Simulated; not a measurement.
# Al(111) + 1 ML Na (hollow) / vacuum / Al(111): current against voltage

Wanted: I(V), the biased transmission and the potential profile of Al(111) + 1 ML Na (hollow) / vacuum / Al(111).

Calculated with an electronic-structure code; plane-wave DFT, PBE, PAW files; relaxation of a short slab with its outermost layers held, in the first sound run; inputs show where later runs differ.

## Step 1: The structure

The cell holds 9 atoms: 8 Al and 1 Na. Its edges and angles: a = 2.862 Å, b = 2.862 Å, c = 36.869 Å, α = 90.0°, β = 90.0°, γ = 120.0°. It derives from Al. Vacuum lies along c.

## Step 2: Relaxing the junction's middle

The distances at the junction aren't known in advance. A short slab of four layers a side finds them cheaply; its lowest layers are held, and so are the top ones, which fixes the distance between the electrodes.

input.yaml reads:

```yaml
crystal:
  lattice:
    - [2.862347037, 0.0, 0.0]
    - [-1.4311735185, 2.4788652485, 0.0]
    - [0.0, 0.0, 36.868772125]
  atoms:
    - { symbol: Al, position: [0.0, 0.0, 0.1627393497] }
    - { symbol: Al, position: [0.3333333333, 0.6666666667, 0.2261289457] }
    - { symbol: Al, position: [0.6666666667, 0.3333333333, 0.2895185417] }
    - { symbol: Al, position: [0.0, 0.0, 0.3529081376] }
    - { symbol: Na, position: [0.6666666667, 0.3333333333, 0.4301060628] }
    - { symbol: Al, position: [0.0, 0.0, 0.5657221875] }
    - { symbol: Al, position: [0.3333333333, 0.6666666667, 0.6291117835] }
    - { symbol: Al, position: [0.6666666667, 0.3333333333, 0.6925013795] }
    - { symbol: Al, position: [0.0, 0.0, 0.7558909754] }
kpoints:
  mp_grid: { grid: [10, 10, 1] }
hamiltonian:
  xc: pbe
scf:
  occupations: { method: fermi_dirac, width: 0.1 }
relax:
  f_tol: 0.03
  max_steps: 80
  constraints: [{ sites: [0, 1, 8, 7] }]
output:
  write_potential: true
  write_density: true
  volumetric_format: npy
```

The run is started by

```console
$ dft run input.yaml --threads 8 --pin off --max-ram 14336MiB --backend cpu --events-out ev --progress --plain --runs-dir out
```

Numbers of over 12 decimals in the logs are rounded to 6 here.

Log:

```text
Engine: dft, aarch64-unknown-linux-gnu
Pseudopotentials: kind: paw
Pseudopotential: Al, paw, valence charge 3, recommended cutoff 420 eV (normal), Al.paw
Pseudopotential: Na, paw, valence charge 9, recommended cutoff 420 eV (normal), Na.paw
Functional definition: PBE
  parameter kappa = 0.804
  parameter beta = 0.066725
  exchange = pbe_x(kappa = kappa, mu = beta*pi^2/3)
  correlation = pbe_c(beta = beta)
Crystal: 9 atoms, lattice volume = 261.598 Å³
Basis set: ecut = 420 eV, 5127 PW (Γ), exchange–correlation on 40×40×500 points (8 copies of the dense FFT grid, shifted against one another)
Bands: 26, of which v1, the nominal top of the filled ones, is band 17 counted from 1 (16 counted from 0)
Symmetry: 6 space group operations
Space group: P3m1 (ITA 156), of the structure as read, at distance tolerance 6.4e-5 Å
k-points: 14 of 100 (time reversal used)
Non-local potential: Al, projectors of the file, l = 0: 2, l = 1: 2, l = 2: 1
Non-local potential: Na, projectors of the file, l = 0: 3, l = 1: 2, l = 2: 1
PAW form: soft (Blöchl's): semilocal exchange-correlation on the pseudo side does not see the compensation charge
PAW one-centre angular grid: Al, 110 points (default); XC on 64 Gauss nodes
PAW one-centre angular grid: Na, 110 points (default); XC on 64 Gauss nodes
Initial density: superposition of atomic densities (neutral atoms: chi_scale 0, normalization atom), corrected by the library's trained network
Initial wavefunctions: pseudopotential atomic-orbital guess
Functional: x = pbe(κ = 0.804, μ = 0.219515), c = pbe(β = 0.066725)
SCF iter   1: F=—  HF=-5784.995897 eV  |F-HF|=—  |Δ(HF+E_count)|=         —  Δρ=5.96e-3  dr2=2.16e1  ethr=1.77e-3  ⟨swp⟩=10.6  Hψ=2442  notcnv=0  defer=2
preconditioner: auto → LDOS  [metal: Δε(μ)=0.037 eV  Ē_g=6.576 eV  σ=0.100 eV  W_gap=0.09  n_scr=22 (ndim 8)  ℏωp=11.5 eV  f_vac=0.285  D(μ)=3.93/eV (n_scr^D=18)  β→1.0]
SCF iter   2: F=—  HF=-5784.814804 eV  |F-HF|=—  |Δ(HF+E_count)|=   1.81e-1  Δρ=2.17e-3  dr2=1.57e0  ethr=1.77e-3  ⟨swp⟩=2.9  Hψ=543  notcnv=0  defer=10
SCF iter   3: F=—  HF=-5784.798938 eV  |F-HF|=—  |Δ(HF+E_count)|=   1.59e-2  Δρ=4.39e-4  dr2=2.01e-2  ethr=1.77e-3  ⟨swp⟩=1.3  Hψ=371  notcnv=0  defer=10
SCF iter   4: F=—  HF=-5784.798739 eV  |F-HF|=—  |Δ(HF+E_count)|=   1.99e-4  Δρ=1.14e-4  dr2=2.13e-4  ethr=6.09e-5  ⟨swp⟩=1.3  Hψ=378  notcnv=0  defer=11
iter 5 did not close the SCF: its close was put off for the readings that it lacked (scf_convergence_deferred on its scf_iter line)
SCF iter   5: F=-5784.798757 eV  HF=-5784.798770 eV  |F-HF|=1.26e-5  |Δ(HF+E_count)|=   3.08e-5  Δρ=3.68e-5  dr2=2.18e-5  ethr=6.46e-7  ⟨swp⟩=2.1  Hψ=515  notcnv=0  defer=11
SCF iter   6: F=-5784.798773 eV  HF=-5784.798774 eV  |F-HF|=8.86e-7  |Δ(HF+E_count)|=   3.75e-6  Δρ=1.18e-5  dr2=1.81e-6  ethr=6.60e-8  ⟨swp⟩=10.4  Hψ=3090  notcnv=0
SCF 1 converged in 6 iterations: F = -5784.798773 eV  dr2 = 1.81e-6
  greatest PAW one-centre occupation: 0.999 electrons in one spin orbital (limit 2), on the Na atom at site 4 (counted from 0), in its partial waves of l = 0
relax step   1: F+E_penalty+E_count = -5784.79877263 eV  Δ(F+E_penalty+E_count) = +0.000e0 eV  max|allowed force component| = 2.028e-1 eV/Å  Δτ_max = 0.0000 Å  (6 SCF iters, dr2 threshold 2.25e-5 eV, accepted)
Initial density: handed on by an earlier stage of this run
Initial wavefunctions: those handed on with the density
iter 1 solved again at ethr=5.24e-4 eV; its pass at ethr=3.10e-3 eV (dr2=1.73e-1 eV) is discarded
SCF iter   1: F=—  HF=-5784.844383 eV  |F-HF|=—  |Δ(HF+E_count)|=         —  Δρ=2.16e-3  dr2=1.86e-1  ethr=5.24e-4  ⟨swp⟩=1.1  Hψ=1763  notcnv=0  defer=11
preconditioner: auto → LDOS  [metal: Δε(μ)=0.127 eV  Ē_g=6.549 eV  σ=0.100 eV  W_gap=0.31  n_scr=22 (ndim 8)  ℏωp=11.5 eV  f_vac=0.283  D(μ)=3.36/eV (n_scr^D=16)  β→1.0]
SCF iter   2: F=—  HF=-5784.833545 eV  |F-HF|=—  |Δ(HF+E_count)|=   1.08e-2  Δρ=7.79e-4  dr2=1.01e-2  ethr=5.24e-4  ⟨swp⟩=1.9  Hψ=411  notcnv=0  defer=11
SCF iter   3: F=—  HF=-5784.832634 eV  |F-HF|=—  |Δ(HF+E_count)|=   9.11e-4  Δρ=2.13e-4  dr2=9.37e-4  ethr=3.07e-5  ⟨swp⟩=2.1  Hψ=528  notcnv=0  defer=11
SCF iter   4: F=—  HF=-5784.832470 eV  |F-HF|=—  |Δ(HF+E_count)|=   1.63e-4  Δρ=4.50e-5  dr2=2.15e-5  ethr=2.84e-6  ⟨swp⟩=2.1  Hψ=521  notcnv=0  defer=12
SCF iter   5: F=-5784.832472 eV  HF=-5784.832473 eV  |F-HF|=8.28e-7  |Δ(HF+E_count)|=   2.33e-6  Δρ=1.51e-5  dr2=1.50e-6  ethr=7.79e-9  ⟨swp⟩=12.1  Hψ=3039  notcnv=0
SCF 2 converged in 5 iterations: F = -5784.832472 eV  dr2 = 1.50e-6
  Residual-converged pass: ⟨swp⟩=1.0  Hψ=420  notcnv=0  max |occ|·‖R‖ = 6.9e-9 eV (tolerance 1.0e-8 eV)  dr2=1.50e-6  dr2_onsite=8.97e-8  max |Δocc| = 9.1e-11
relax step   2: F+E_penalty+E_count = -5784.83247194 eV  Δ(F+E_penalty+E_count) = -3.370e-2 eV  max|allowed force component| = 5.286e-2 eV/Å  Δτ_max = 0.1957 Å  (5 SCF iters, dr2 threshold 2.57e-6 eV, accepted)
iter 1 solved again at ethr=3.69e-4 eV; its pass at ethr=3.10e-3 eV (dr2=1.22e-1 eV) is discarded
SCF iter   1: F=—  HF=-5784.846620 eV  |F-HF|=—  |Δ(HF+E_count)|=         —  Δρ=1.83e-3  dr2=1.35e-1  ethr=3.69e-4  ⟨swp⟩=1.1  Hψ=1763  notcnv=0  defer=11
eigensolver tolerance schedule calibrated: the retry pair's looser diagonalisation under-reported the residual by θ = 0.10 (0.10/decade); ethr = c·dr2/N_el runs at the constant in force after the calibration composes with the one it found (an armed cap, an earlier calibration), c = 9.2e-2
preconditioner: auto → LDOS  [metal: Δε(μ)=0.081 eV  Ē_g=6.521 eV  σ=0.100 eV  W_gap=0.20  n_scr=22 (ndim 8)  ℏωp=11.5 eV  f_vac=0.283  D(μ)=3.04/eV (n_scr^D=16)  β→1.0]
SCF iter   2: F=—  HF=-5784.840620 eV  |F-HF|=—  |Δ(HF+E_count)|=   6.00e-3  Δρ=5.78e-4  dr2=9.31e-3  ethr=3.69e-4  ⟨swp⟩=1.5  Hψ=383  notcnv=0  defer=11
SCF iter   3: F=—  HF=-5784.839781 eV  |F-HF|=—  |Δ(HF+E_count)|=   8.39e-4  Δρ=1.58e-4  dr2=5.13e-4  ethr=2.58e-5  ⟨swp⟩=2.3  Hψ=502  notcnv=0  defer=11
SCF iter   4: F=—  HF=-5784.839715 eV  |F-HF|=—  |Δ(HF+E_count)|=   6.55e-5  Δρ=3.48e-5  dr2=1.02e-5  ethr=1.42e-6  ⟨swp⟩=1.9  Hψ=496  notcnv=0  defer=11
SCF iter   5: F=—  HF=-5784.839689 eV  |F-HF|=—  |Δ(HF+E_count)|=   2.60e-5  Δρ=1.24e-5  dr2=8.92e-7  ethr=2.84e-8  ⟨swp⟩=2.8  Hψ=676  notcnv=0  defer=11
SCF iter   6: F=-5784.839689 eV  HF=-5784.839689 eV  |F-HF|=3.83e-8  |Δ(HF+E_count)|=   9.91e-8  Δρ=2.75e-6  dr2=7.60e-8  ethr=2.77e-10  ⟨swp⟩=10.6  Hψ=2542  notcnv=0
SCF 3 converged in 6 iterations: F = -5784.839689 eV  dr2 = 7.60e-8
relax step   3: F+E_penalty+E_count = -5784.83968929 eV  Δ(F+E_penalty+E_count) = -7.217e-3 eV  max|allowed force component| = 5.348e-2 eV/Å  Δτ_max = 0.1988 Å  (6 SCF iters, accepted)
SCF iter   1: F=—  HF=-5784.840989 eV  |F-HF|=—  |Δ(HF+E_count)|=         —  Δρ=4.52e-4  dr2=1.14e-2  ethr=1.01e-4  ⟨swp⟩=2.9  Hψ=937  notcnv=0  defer=12
preconditioner: auto → LDOS  [metal: Δε(μ)=0.085 eV  Ē_g=6.532 eV  σ=0.100 eV  W_gap=0.21  n_scr=22 (ndim 8)  ℏωp=11.5 eV  f_vac=0.283  D(μ)=3.12/eV (n_scr^D=16)  β→1.0]
SCF iter   2: F=—  HF=-5784.840462 eV  |F-HF|=—  |Δ(HF+E_count)|=   5.26e-4  Δρ=2.15e-4  dr2=1.33e-3  ethr=3.44e-5  ⟨swp⟩=1.1  Hψ=478  notcnv=0  defer=12
SCF iter   3: F=—  HF=-5784.840372 eV  |F-HF|=—  |Δ(HF+E_count)|=   9.02e-5  Δρ=3.83e-5  dr2=2.09e-5  ethr=4.02e-6  ⟨swp⟩=1.9  Hψ=436  notcnv=0  defer=12
SCF iter   4: F=—  HF=-5784.840332 eV  |F-HF|=—  |Δ(HF+E_count)|=   4.05e-5  Δρ=1.07e-5  dr2=1.03e-6  ethr=6.32e-8  ⟨swp⟩=2.2  Hψ=547  notcnv=0  defer=12
SCF iter   5: F=-5784.840332 eV  HF=-5784.840332 eV  |F-HF|=1.03e-8  |Δ(HF+E_count)|=   1.67e-7  Δρ=3.02e-6  dr2=2.99e-8  ethr=3.03e-10  ⟨swp⟩=10.8  Hψ=2594  notcnv=0
SCF 4 converged in 5 iterations: F = -5784.840332 eV  dr2 = 2.99e-8
relax step   4: F+E_penalty+E_count = -5784.84033191 eV  Δ(F+E_penalty+E_count) = -6.426e-4 eV  max|allowed force component| = 1.517e-2 eV/Å  Δτ_max = 0.0225 Å  (5 SCF iters, accepted)
NSCF: frozen V_eff on 14 k-points
the band table was solved once a step of the walk had ended and its energy, with any forces and stress, was formed, with the checks that follow a solve (2770 applications of the Hamiltonian). They found nothing against the state; the energy, forces and stress were not computed again (output.eigenvalues in the input reference)
WARN: The output density's exchange-correlation potential varies sharply where the density is thin. Do not read a vacuum level from v_tot or v_xc, or from such a field of the output density. On a cell that repeats whose density bears no net charge and no dipole along the vacuum's axis use v_es (v_loc + v_h of the components); under efield.dipole_correction with no amplitude use v_es + v_field, which holds any externa [...]
SCF converged after 5 iterations
Free energy (F): -5784.840332 eV
Harris-Foulkes:  -5784.840332 eV  (|F-HF|=1.03e-8)
Internal energy: -5784.733175 eV  (E = F + TS)
E sigma→0 (E₀):  -5784.786753 eV
Entropy (-TS):   -0.107157 eV (-11.906 meV/atom)
Fermi energy:    2.889994 eV
--- Per-component energies (eV) ---
  E_band       = -266.266438
  E_kinetic    = 293.558149
  E_local      = -13608.165017  (includes V_loc(G=0)·N_el)
  E_nonlocal   = 198.728976
  E_hartree    = 6596.555013
  E_xc         = -351.716132
  E_vxc        = -274.909092  (∫ρ·V_xc dr)
  E_paw        = -4001.249817  (= ΣΔE_a)
  E_vpaw       = -68.588221  (= ΣTr[D̂ρ^β])
  E_aug_tail   = -0.000045  (compensation charges beyond the density's cutoff)
  E_ewald      = 5087.555699
  E_smearing   = -0.107157  (= −TS)
  E_closure    = 0.000000  (closes the sum)
  Σ components = -5784.840332   (vs F -5784.840332, Δ=0.00e0)
--- Forces (eV/Å), atoms counted from 1 ---
  atom   1  Al     0.00000000    -0.00000000    -0.10510529
  atom   2  Al     0.00000000    -0.00000000     0.25283670
  atom   3  Al     0.00000000     0.00000000    -0.00565732
  atom   4  Al     0.00000000     0.00000000     0.01516795
  atom   5  Na     0.00000000     0.00000000    -0.00834195
  atom   6  Al     0.00000000    -0.00000000    -0.00430104
  atom   7  Al     0.00000000    -0.00000000    -0.00495703
  atom   8  Al    -0.00000000     0.00000000    -0.23830212
  atom   9  Al     0.00000000     0.00000000     0.09865711
  max |Σ_I F_I| component: 2.98e-6 eV/Å
--- Band table (eV; the first three rows and the last of 14) ---
  k-point 0: bands = [... 13 lower, -0.6998, 0.4131, 1.7668, 2.4369, 4.1111, 5.0582, 6.0849, 6.6178, ... 5 higher]
  k-point 1: bands = [... 13 lower, -0.4731, 0.6573, 1.9920, 2.6637, 4.3313, 5.2781, 6.3089, 6.8518, ... 5 higher]
  k-point 2: bands = [... 13 lower, 0.2056, 1.3792, 2.6590, 3.3308, 4.9565, 5.8573, 6.7813, 7.0899, ... 5 higher]
  k-point 13: bands = [... 13 lower, 0.9519, 1.6083, 1.6566, 1.7824, 1.8421, 2.7676, 2.8526, 3.3863, ... 5 higher]
--- Relaxed structure (4 steps of the walk, 4 accepted, 0 SCFs on fresh bases) ---
  F+E_penalty+E_count = -5784.84033191 eV   max|allowed force component| = 1.517e-2 eV/Å
  atoms:
    - { symbol: Al, position: [-2.878355989807818e-17, -1.6447748512725936e-17, 0.1627393497] }
    - { symbol: Al, position: [0.333333, 0.666667, 0.226129] }
    - { symbol: Al, position: [0.666667, 0.333333, 0.292500] }
    - { symbol: Al, position: [-1.9629090433480536e-17, -1.644774851272593e-17, 0.358452] }
    - { symbol: Na, position: [0.666667, 0.333333, 0.441374] }
    - { symbol: Al, position: [-3.785061852853863e-17, -1.644774851272594e-17, 0.560231] }
    - { symbol: Al, position: [0.333333, 0.666667, 0.626585] }
    - { symbol: Al, position: [0.666667, 0.333333, 0.6925013795] }
    - { symbol: Al, position: [-2.878355989807818e-17, -1.6447748512725936e-17, 0.7558909754] }
```

The job ended after 4.6 s (8 threads of Arm Neoverse V2, shared host; peak memory 0.65 GiB).

Relaxation path:

```
step  energy less that of the first step (eV)  largest force component (eV/Å)
   1                                   0.0000                          0.2028
   2                                  -0.0337                          0.0529
   3                                  -0.0409                          0.0535
   4                                  -0.0416                          0.0152
```

The run keeps the 6 symmetry operations that it works with, so distortions that break them were not tested.

The atoms that moved most (Å):

```
atom     dx     dy      dz  length
 Na5  0.000  0.000   0.415   0.415
 Al4  0.000  0.000   0.204   0.204
 Al6  0.000  0.000  -0.202   0.202
 Al3  0.000  0.000   0.110   0.110
 Al7  0.000  0.000  -0.093   0.093
```

This step gave:

```
free energy             : -5784.8403 eV
energy at zero smearing : -5784.7868 eV
Fermi energy            : 2.890 eV
```

The largest force component on a free atom ends at 0.015 eV/Å, under the tolerance of 0.03, after 4 steps.

[end of part 1 of 2]

[Logs are printed without paths, hosts, clocks, repeated set-up lines and the standing remarks that a program may print on its own settings, such as how far it seeks lower states.]

[Hosts, paths, dates, database ids (printed as entryN), source tags and the programs' standing remarks are cut or masked in the printed files.]
